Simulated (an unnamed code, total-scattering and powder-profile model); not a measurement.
# A powder scan of Al2HgC2

Simulated profile: kinematic lines, pseudo-Voigt shape with a Gaussian part from the instrument and a Lorentzian part 0.9λ/(D cos θ) + 4ε tan θ from the sample; no absorption or asymmetry.

Set-up: Mo Kα1+Kα2 X-rays, λ = 0.709319 Å (Kα1); 2° to 35° in steps of 0.013°; instrument width H² = U tan²θ + V tan θ + W with U = 0.00618, V = -0.00618, W = 0.00661 deg²; strongest peak 100000 counts, Poisson noise, background 5 % of it at low angle. The phase is pure Al2HgC2. A made-up structure: cell and coordinates come from a PBE relaxation of a made-up starting structure. Peaks picked from the smoothed scan:

```tsv
2θ (°)	height	FWHM (°)
6.201	81.0	0.103
12.405	16.0	0.135
13.636	35.0	0.141
14.986	100.0	0.149
18.468	54.1	0.110
18.584	31.7	0.048
23.169	16.4	0.091
23.310	8.5	0.054
23.722	19.5	0.094
23.866	10.0	0.058
24.540	12.7	0.094
24.689	6.4	0.062
24.946	2.0	0.080
26.851	10.7	0.092
27.015	5.5	0.070
27.459	4.6	0.091
27.630	2.4	0.073
28.174	14.6	0.094
28.348	7.7	0.073
28.534	14.5	0.083
28.709	7.2	0.073
30.233	11.9	0.039
30.344	17.5	0.221
30.528	8.5	0.054
31.326	1.3	0.092
33.399	4.7	0.094
33.605	2.5	0.078
34.304	6.6	0.092
34.519	3.4	0.075
34.695	3.6	0.084
34.911	1.8	0.084
```

Picked widths are read at half the prominence, so those of peaks with close neighbours or at the end of the range are artefacts. Some picked peaks are Kα2 partners.

Q: What cell do the peaks give, and how far can it be trusted?

On hexagonal axes (1/d² = 4(h² + hk + k²)/(3a²) + l²/c²) the peaks free of neighbours at other d are 6.201° = 001, 12.405° = 002, 13.636° = 100, 14.986° = 101, 23.169° = 013, 23.722° = 110, 24.540° = 111, 26.851° = 112, 27.459° = 200, 33.399° = 203. Least squares on the picked positions gives a = 3.4510 Å, c = 6.5663 Å, r.m.s. 0.0038° in 2θ. The other picked peaks are weak, overlap or lie at the end of the range, and are left out of the fit. Where Kα1 and Kα2 aren't resolved the maximum lies above the Kα1 position, which biases the cell low.

The simulation used a = 3.4510 Å, c = 6.5681 Å in P-3m1, with crystallites of 200 nm and microstrain 0.0002; 20 lines above 0.2 % of the strongest lie in the range and 31 maxima were picked. The fitted edges miss the true ones by up to 0.0018 Å.

In the true structure no condition holds for general hkl: the lattice is primitive. The space group sets no further condition on zones or rows. Absences alone leave P3, P-3, P312, P321, P3m1, P31m, P-31m, P-3m1, P6, P-6, P6/m, P622, P6mm, P-6m2, P-62m and P6/mmm; intensities must choose among them.

Cost of the run (unnamed code, cell relaxation, PBE, Al2HgC2, 5 atoms, k-mesh 9×9×5, cutoff 420 eV): 6.4 s of wall time on 4 threads of AMD EPYC 9B14 (Zen 4), shared host.

[Logs are printed without paths, hosts, clocks, repeated set-up lines and the standing remarks that a program may print on its own settings, such as how far it seeks lower states.]

[A formula made up here can match a known compound.]
